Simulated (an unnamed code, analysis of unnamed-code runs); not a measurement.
# Al_Cu in monolayer Cu2SO4: energy, spin and levels

We look for the structure, spin, formation energy and gap states of neutral Al_Cu in monolayer Cu2SO4. Model: a cell of 42 host atoms with 1 Cu taken out and 1 Al put in.

Main program and level: unnamed code; plane-wave PAW DFT, PBEsol; supercells relaxed in a periodic cell with vacuum, the primitive cell and the final single points with the Coulomb interaction cut along the normal.

**1. The starting structure**

The cell holds 42 atoms: 11 Cu, 6 S, 24 O and 1 Al. Cell: a = 11.502 Å, b = 13.591 Å, c = 30.000 Å, α = 90.0°, β = 90.0°, γ = 113.2°. It derives from Cu2SO4 (Cu2SO4 monolayer (from Fddd)), repeated 2×3×1. Vacuum lies along c. Nearest the centre at fractional (0.500, 0.500, 0.474): Al30 at 0.08 Å, O35 at 1.82 Å, O12 at 1.82 Å, Cu36 at 2.70 Å, Cu29 at 2.70 Å, S31 at 2.98 Å, S10 at 2.98 Å, O32 at 3.15 Å.

As a file:

```xyz
42
Lattice="11.5015 -0.0469 0.0000 -5.3020 12.5138 0.0000 0.0000 0.0000 30.0000" Properties=species:S:1:pos:R:3
Cu    0.0000    0.0000   15.6918
Cu   -0.8837    2.0856   14.3082
S     1.9917    2.0739   15.0000
O     1.5447    0.9621   15.8914
O     3.1014    1.6216   14.1086
O     2.4387    3.1857   15.8914
O     0.8820    2.5262   14.1086
Cu   -1.7673    4.1713   15.6918
Cu   -2.6510    6.2569   14.3082
S     0.2244    6.2452   15.0000
O    -0.2226    5.1333   15.8914
O     1.3341    5.7929   14.1086
O     0.6714    7.3570   15.8914
O    -0.8854    6.6974   14.1086
Cu   -3.5347    8.3425   15.6918
Cu   -4.4184   10.4281   14.3082
S    -1.5430   10.4164   15.0000
O    -1.9900    9.3046   15.8914
O    -0.4333    9.9641   14.1086
O    -1.0960   11.5282   15.8914
O    -2.6527   10.8687   14.1086
Cu    5.7508   -0.0235   15.6918
Cu    4.8671    2.0622   14.3082
S     7.7425    2.0504   15.0000
O     7.2955    0.9386   15.8914
O     8.8522    1.5982   14.1086
O     8.1895    3.1623   15.8914
O     6.6327    2.5027   14.1086
Cu    3.9834    4.1478   15.6918
Al    3.0997    6.2334   14.3082
S     5.9751    6.2217   15.0000
O     5.5281    5.1098   15.8914
O     7.0848    5.7694   14.1086
O     6.4221    7.3335   15.8914
O     4.8654    6.6740   14.1086
Cu    2.2161    8.3190   15.6918
Cu    1.3324   10.4047   14.3082
S     4.2078   10.3929   15.0000
O     3.7608    9.2811   15.8914
O     5.3175    9.9407   14.1086
O     4.6548   11.5048   15.8914
O     3.0980   10.8452   14.1086
```

The cell's shortest repeat is 11.5 Å.

**2. The perfect sheet**

One layer is cut from the bulk crystal and relaxed, atoms and in-plane cell, with the Coulomb interaction cut along the normal so that the layer doesn't feel its images.

File cell/input.yaml:

```yaml
crystal:
  lattice:
    - [5.903236, 0.0, 0.0]
    - [-1.79691, 4.241023, 0.0]
    - [0.0, 0.0, 25.774454]
  atoms:
    - { symbol: Cu, position: [0.0, 0.0, 0.5301221] }
    - { symbol: Cu, position: [0.0, 0.5, 0.4698779] }
    - { symbol: S, position: [0.5, 0.5, 0.5] }
    - { symbol: O, position: [0.343449, 0.236927, 0.5344227] }
    - { symbol: O, position: [0.656551, 0.393478, 0.4655773] }
    - { symbol: O, position: [0.656551, 0.763073, 0.5344227] }
    - { symbol: O, position: [0.343449, 0.606522, 0.4655773] }
  periodic: [true, true, false]
basis:
  ecutwfc: 420
  xc_grid: 2
hamiltonian:
  xc: pbesol
kpoints:
  mp_grid: { grid: [8, 8, 1] }
scf:
  occupations: { method: fermi_dirac, width: 0.02 }
  max_iter: 80
relax:
  f_tol: 0.005
  max_steps: 60
  cell: {}
output:
  forces: true
checkpoint:
  write: "../cell.run"
  compress: false
  write_wavefunctions: false
  write_every: 100000
```

Started as:

```console
$ dft run input.yaml --threads 4 --pin off --max-ram 9420MiB --backend cpu --events-out ev --progress --plain --runs-dir out
```

Numbers of over 12 decimals in the logs are rounded to 6 here.

The program printed:

```text
[... repeated set-up lines and file paths are left out, and long positions are rounded to six places ...]
Warning: crystal.periodic: the lattice vector that does not repeat stood 0.000° off the slab's normal, 25.774 Å along it as the deck builds it. [...]
crystal.periodic: the lattice vector that does not repeat stood 0.000° off the slab's normal, 25.774 Å along it as the deck builds it. [...]
Engine: dft, aarch64-unknown-linux-gnu
Pseudopotentials: kind: paw
Pseudopotential: Cu, paw, valence charge 19, recommended cutoff 420 eV (normal), Cu.paw
Pseudopotential: S, paw, valence charge 6, recommended cutoff 420 eV (normal), S.paw
Pseudopotential: O, paw, valence charge 6, recommended cutoff 420 eV (normal), O.paw
Functional definition: PBEsol
  exchange = pbesol_x
  correlation = pbesol_c
Crystal: 7 atoms, lattice volume = 684.701 Å³
Basis set: ecut = 420 eV, 13403 PW (Γ), exchange–correlation on 80×64×384 points (8 copies of the dense FFT grid, shifted against one another)
Bands: 41, of which v1, the nominal top of the filled ones, is band 34 counted from 1 (33 counted from 0)
Symmetry: 4 space group operations
Space group: C222 (ITA 21), of the structure as read, at distance tolerance 8.8e-5 Å
k-points: 21 of 64
Non-local potential: Cu, projectors of the file, l = 0: 3, l = 1: 2, l = 2: 3, l = 3: 1
Non-local potential: S, projectors of the file, l = 0: 2, l = 1: 2, l = 2: 2
Non-local potential: O, projectors of the file, l = 0: 2, l = 1: 2, l = 2: 1
PAW form: soft (Blöchl's): semilocal exchange-correlation on the pseudo side does not see the compensation charge
PAW frozen core: Cu, regenerated for the run's functional, and the local potential with it (the file was generated under x = pbe(κ = 0.804, μ = 0.219515), c = pbe(β = 0.066725))
PAW frozen core: S, regenerated for the run's functional, and the local potential with it (the file was generated under x = pbe(κ = 0.804, μ = 0.219515), c = pbe(β = 0.066725))
PAW frozen core: O, regenerated for the run's functional, and the local potential with it (the file was generated under x = pbe(κ = 0.804, μ = 0.219515), c = pbe(β = 0.066725))
PAW one-centre angular grid: Cu, 590 points (default); XC on 64 Gauss nodes
PAW one-centre angular grid: S, 110 points (default); XC on 64 Gauss nodes
PAW one-centre angular grid: O, 110 points (default); XC on 64 Gauss nodes
Initial density: superposition of atomic densities (neutral atoms: chi_scale 0, normalization atom), corrected by the library's trained network
Initial wavefunctions: pseudopotential atomic-orbital guess
Functional: x = pbesol(κ = 0.804, μ = 0.123457), c = pbesol(β = 0.046)
[...]
relax step   8: F+E_penalty+E_count = -16301.63062112 eV  Δ(F+E_penalty+E_count) = +7.386e-4 eV  max|allowed force component| = 3.357e-3 eV/Å  Δτ_max = 0.0000 Å  P = -0.023 N/m  Ω = 654.907 Å³  fix = [c, alpha, beta]  reactions: c -0.000 N/m  stress off target by 4.89e-2 N/m on what of the cell is left free  SCF on the basis re-selected at this cell (its energy is not comparable with the rows above)  (7 SCF iters)
basis re-selected at this cell: Δ(F+E_penalty+E_count) = +7.386e-4 eV, ΔP = -0.004 N/m vs the last step (what re-selecting the basis moved, of the pressure what is left beyond the Pulay correction that the steps carried, after the strain that the cell walked [...]
SCF converged after 7 iterations
Free energy (F): -16301.630621 eV
Harris-Foulkes:  -16301.630621 eV  (|F-HF|=1.31e-10)
Internal energy: -16301.630621 eV  (E = F + TS)
E sigma→0 (E₀):  -16301.630621 eV
Fermi energy:    -4.354576 eV
--- Per-component energies (eV) ---
  E_band       = -1987.546373
  E_kinetic    = 1419.426277
  E_local      = -115948.771254  (includes V_loc(G=0)·N_el)
  E_nonlocal   = 1022.363800
  E_hartree    = 56640.296740
  E_xc         = -560.153118
  E_vxc        = -684.925326  (∫ρ·V_xc dr)
  E_paw        = -4463.178547  (= ΣΔE_a)
  E_vpaw       = -1076.243355  (= ΣTr[D̂ρ^β])
  E_aug_tail   = 0.010230  (compensation charges beyond the density's cutoff)
  E_ewald      = 45587.759745
  E_core_change = 0.615505  (= ΣΔE_core)
  E_smearing   = -0.000000  (= −TS)
  E_closure    = 0.000000  (closes the sum)
  Σ components = -16301.630621   (vs F -16301.630621, Δ=0.00e0)
--- Forces (eV/Å), atoms counted from 1 ---
  atom   1  Cu    -0.00000000    -0.00000000     0.00335705
  atom   2  Cu    -0.00000000    -0.00000000    -0.00335705
  atom   3  S      0.00000000     0.00000000     0.00000000
  atom   4  O      0.00218787    -0.00038915     0.00008973
  atom   5  O     -0.00124232    -0.00184251    -0.00008973
  atom   6  O     -0.00218787     0.00038915     0.00008973
  atom   7  O      0.00124232     0.00184251    -0.00008973
  max |Σ_I F_I| component: 1.04e-17 eV/Å
--- 2D stress c σ (N/m, compression-positive) ---
       -0.004643       0.018748      -0.000000
        0.018748      -0.040948       0.000000
       -0.000000       0.000000      -0.000000
  P = ½ c Tr σ = -0.0228 N/m
--- Relaxed structure (6 steps of the walk, 6 accepted, 2 SCFs on fresh bases) ---
  F+E_penalty+E_count = -16301.63062112 eV   max|allowed force component| = 3.357e-3 eV/Å   (the final SCF, on the basis selected at the relaxed cell)
  cell:  # Å, volume = 654.9074 Å³
    - [5.750751, -0.023460, 0]
    - [-1.767349, 4.171254, 0]
    - [0, 0, 27.348905]
  atoms:
    - { symbol: Cu, position: [-1.0841677522303889e-19, 0, 0.496510] }
    - { symbol: Cu, position: [0, 0.500000, 0.445921] }
    - { symbol: S, position: [0.500000, 0.5, 0.471215] }
    - { symbol: O, position: [0.340078, 0.232552, 0.503809] }
    - { symbol: O, position: [0.659922, 0.392474, 0.438622] }
    - { symbol: O, position: [0.659922, 0.767448, 0.503809] }
    - { symbol: O, position: [0.340078, 0.607526, 0.438622] }
```

It took 79 s on 4 threads of Arm Neoverse V2, shared host; peak memory 1.2 GiB.

The in-plane vectors went from 5.903 and 4.606 Å, as in the bulk, to 5.751 and 4.530 Å; the layer is 1.78 Å thick between its outer atoms.

**3. Does the sheet stay flat and symmetric?**

The defect-free supercell is relaxed from atoms displaced by 0.08 Å at random. A buckling or a charge-density wave of the sheet itself would otherwise be counted to the defect.

File pristine.relax/input.yaml:

```yaml
crystal:
  lattice:
    - [11.5015028377, -0.0469200093, 0.0]
    - [-5.3020464545, 12.5137623422, 0.0]
    - [0.0, 0.0, 14.0]
  atoms:
    - { symbol: Cu, position: [0.0, 0.0, 0.5494128314] }
    - { symbol: Cu, position: [0.0, 0.1666666667, 0.4505871686] }
    - { symbol: S, position: [0.25, 0.1666666667, 0.5] }
    - { symbol: O, position: [0.1700390124, 0.0775173322, 0.5636706172] }
[... 32 atom lines left out ...]
    - { symbol: Cu, position: [0.5, 0.8333333333, 0.4505871686] }
    - { symbol: S, position: [0.75, 0.8333333333, 0.5] }
    - { symbol: O, position: [0.6700390124, 0.7441839989, 0.5636706172] }
    - { symbol: O, position: [0.8299609876, 0.7974913239, 0.4363293828] }
    - { symbol: O, position: [0.8299609876, 0.9224826678, 0.5636706172] }
    - { symbol: O, position: [0.6700390124, 0.8691753428, 0.4363293828] }
basis:
  ecutwfc: 420
  xc_grid: 2
hamiltonian:
  xc: pbesol
kpoints:
  mp_grid: { grid: [2, 1, 1] }
scf:
  occupations: { method: fermi_dirac, width: 0.01 }
  max_iter: 80
output:
  forces: true
relax:
  f_tol: 0.015
  max_steps: 100
  random_displacement: { amplitude: 0.08, seed: 1477 }
```

The program printed:

```text
[...]
Crystal: 42 atoms, lattice volume = 2011.496 Å³
Basis set: ecut = 420 eV, 39273 PW (Γ), exchange–correlation on 160×192×192 points (8 copies of the dense FFT grid, shifted against one another)
Bands: 246, of which v1, the nominal top of the filled ones, is band 204 counted from 1 (203 counted from 0)
Symmetry: 1 space group operations
k-points: 2
[...]
SCF iter   1: F=—  HF=-97806.052244 eV  |F-HF|=—  |Δ(HF+E_count)|=         —  Δρ=6.38e-3  dr2=6.92e-1  ethr=1.77e-3  ⟨swp⟩=8.5  Hψ=2437  notcnv=0  defer=52
[...]
SCF iter   9: F=-97805.885117 eV  HF=-97805.885112 eV  |F-HF|=5.11e-6  |Δ(HF+E_count)|=   8.70e-6  Δρ=1.44e-5  dr2=3.79e-6  ethr=1.38e-9  ⟨swp⟩=3.0  Hψ=1589  notcnv=0
SCF 1 converged in 9 iterations: F = -97805.885117 eV  dr2 = 3.79e-6
[...]
- { symbol: O, position: [0.329932, 0.589064, 0.564369] }
    - { symbol: O, position: [0.170241, 0.536465, 0.436826] }
    - { symbol: Cu, position: [-0.000143, 0.667054, 0.549831] }
    - { symbol: Cu, position: [-0.000407, 0.833448, 0.450526] }
    - { symbol: S, position: [0.249680, 0.833789, 0.500019] }
[...]
- { symbol: Cu, position: [0.500017, 0.000289, 0.549160] }
    - { symbol: Cu, position: [0.499800, 0.166837, 0.450116] }
    - { symbol: S, position: [0.749938, 0.166909, 0.499449] }
[...]
- { symbol: Cu, position: [0.499882, 0.333440, 0.549272] }
    - { symbol: Cu, position: [0.500181, 0.500537, 0.450690] }
    - { symbol: S, position: [0.750081, 0.500260, 0.500143] }
[...]
- { symbol: Cu, position: [0.499887, 0.666891, 0.550021] }
    - { symbol: Cu, position: [0.499371, 0.833080, 0.450451] }
    - { symbol: S, position: [0.749564, 0.833488, 0.499980] }
    - { symbol: O, position: [0.669857, 0.744812, 0.564212] }
    - { symbol: O, position: [0.829457, 0.797258, 0.436602] }
    - { symbol: O, position: [0.829530, 0.923182, 0.563134] }
    - { symbol: O, position: [0.669351, 0.868706, 0.435979] }
[key lines of the parts left out:]
SCF converged after 10 iterations
Free energy (F): -97809.781355 eV
Fermi energy:    -1.032453 eV
```

The job ended after 2.5 min (4 threads; peak memory 4.4 GiB).

At a 2×1×1 Γ-centred mesh the symmetric supercell lies within 1 meV an atom of the primitive cell's dense mesh.

It returns to the energy of the symmetric cell, so the symmetric sheet is kept as the host.

**4. Band edges against the vacuum level**

With the interaction cut along the normal, the potential far from the sheet is the zero of energy, so band edges and defect states of different cells share one scale, as long as a cell has no dipole along the normal.

File host/input.yaml:

```yaml
crystal:
  lattice:
    - [5.7507514188, -0.0234600047, 0.0]
    - [-1.7673488182, 4.1712541141, 0.0]
    - [0.0, 0.0, 30.0]
  atoms:
    - { symbol: Cu, position: [0.0, 0.0, 0.5230593213] }
    - { symbol: Cu, position: [0.0, 0.5, 0.4769406787] }
    - { symbol: S, position: [0.5, 0.5, 0.5] }
    - { symbol: O, position: [0.3400780249, 0.2325519966, 0.5297129547] }
    - { symbol: O, position: [0.6599219751, 0.3924739717, 0.4702870453] }
    - { symbol: O, position: [0.6599219751, 0.7674480034, 0.5297129547] }
    - { symbol: O, position: [0.3400780249, 0.6075260283, 0.4702870453] }
  periodic: [true, true, false]
basis:
  ecutwfc: 420
  xc_grid: 2
hamiltonian:
  xc: pbesol
kpoints:
  mp_grid: { grid: [4, 3, 1] }
  band_path: { path: [VBM, CBM], npoints: 1 }
scf:
  occupations: { method: fixed }
  max_iter: 80
output:
  forces: true
  eigenvalues: true
  write_potential: true
  volumetric_format: npy
```

The program printed:

```text
[...]
Warning: crystal.symmetry: narrowed to the stabiliser of the k-point mesh — unitary ops 4 → 2; [...]
[...]
Crystal: 7 atoms, lattice volume = 718.392 Å³
Basis set: ecut = 420 eV, 14111 PW (Γ), exchange–correlation on 80×64×432 points (8 copies of the dense FFT grid, shifted against one another)
Bands: 41, of which v1, the nominal top of the filled ones, is band 34 counted from 1 (33 counted from 0)
Symmetry: 2 space group operations
k-points: 7 of 12
[...]
SCF iter   1: F=—  HF=-16301.657551 eV  |F-HF|=—  |Δ(HF+E_count)|=         —  Δρ=4.37e-3  dr2=1.13e-1  ethr=1.77e-3  ⟨swp⟩=7.4  Hψ=1443  notcnv=0  defer=35
[...]
SCF iter   9: F=-16301.630389 eV  HF=-16301.630389 eV  |F-HF|=1.10e-7  |Δ(HF+E_count)|=   1.51e-7  Δρ=2.79e-6  dr2=4.33e-8  ethr=1.47e-10  ⟨swp⟩=40.9  Hψ=3794  notcnv=0
SCF 1 converged in 9 iterations: F = -16301.630389 eV  dr2 = 4.33e-8
[...]
NSCF: frozen V_eff on 20 k-points
[...]
WARN: The output density's exchange-correlation potential varies sharply where the density is thin. Do not read a vacuum level from v_tot or v_xc, or from such a field of the output density. [...]
SCF converged after 9 iterations
Free energy (F): -16301.630389 eV
[...]
Internal energy: -16301.630389 eV  (E = F + TS)
E sigma→0 (E₀):  -16301.630389 eV
Fermi energy:    -5.437456 eV
[...]
--- Forces (eV/Å), atoms counted from 1 ---
  atom   1  Cu     0.00000000     0.00000000     0.00463639
  atom   2  Cu    -0.00000000    -0.00000000    -0.00448311
  atom   3  S     -0.00000000    -0.00000000     0.00013317
  atom   4  O      0.00243747     0.00037027     0.00014421
  atom   5  O     -0.00203841    -0.00143738    -0.00027301
  atom   6  O     -0.00243747    -0.00037027     0.00014421
  atom   7  O      0.00203841     0.00143738    -0.00027301
  max |Σ_I F_I| component: 2.89e-5 eV/Å
--- Band table (eV; the first three rows and the last of 7) ---
[...]
[... further k-points left out ...]
  ° read free of the cell's end (the report's vacuum.weakly_bound_levels)
  °? not known for the slab's own: over its row's bound_up_to_ev there, or no deeper under its free states than its continued_xc_part_ev in size
```

The job ended after 26 s (4 threads; peak memory 1.2 GiB).

In the SCF lines HF is the Harris–Foulkes energy and dr2 the Hartree energy of the density residual, in eV; the loop may stop once dr2 is under the threshold and the program's other checks hold. Hψ counts applications of the Hamiltonian.

The band edges were searched for over the zone, on the density of this mesh. The valence top lies 5.44 eV and the conduction bottom 3.28 eV below the vacuum level: a gap of 2.16 eV.

[end of part 1 of 3]

[Logs are printed without paths, hosts, clocks, repeated set-up lines and the standing remarks that a program may print on its own settings, such as how far it seeks lower states.]

[Hosts, paths, dates, database ids (printed as entryN), source tags and the programs' standing remarks are cut or masked in the printed files.]

[Maps of the electrostatic potential energy from the unnamed code leave out the sawtooth potential of an applied field or a dipole correction, so their vacuum need not be flat.]
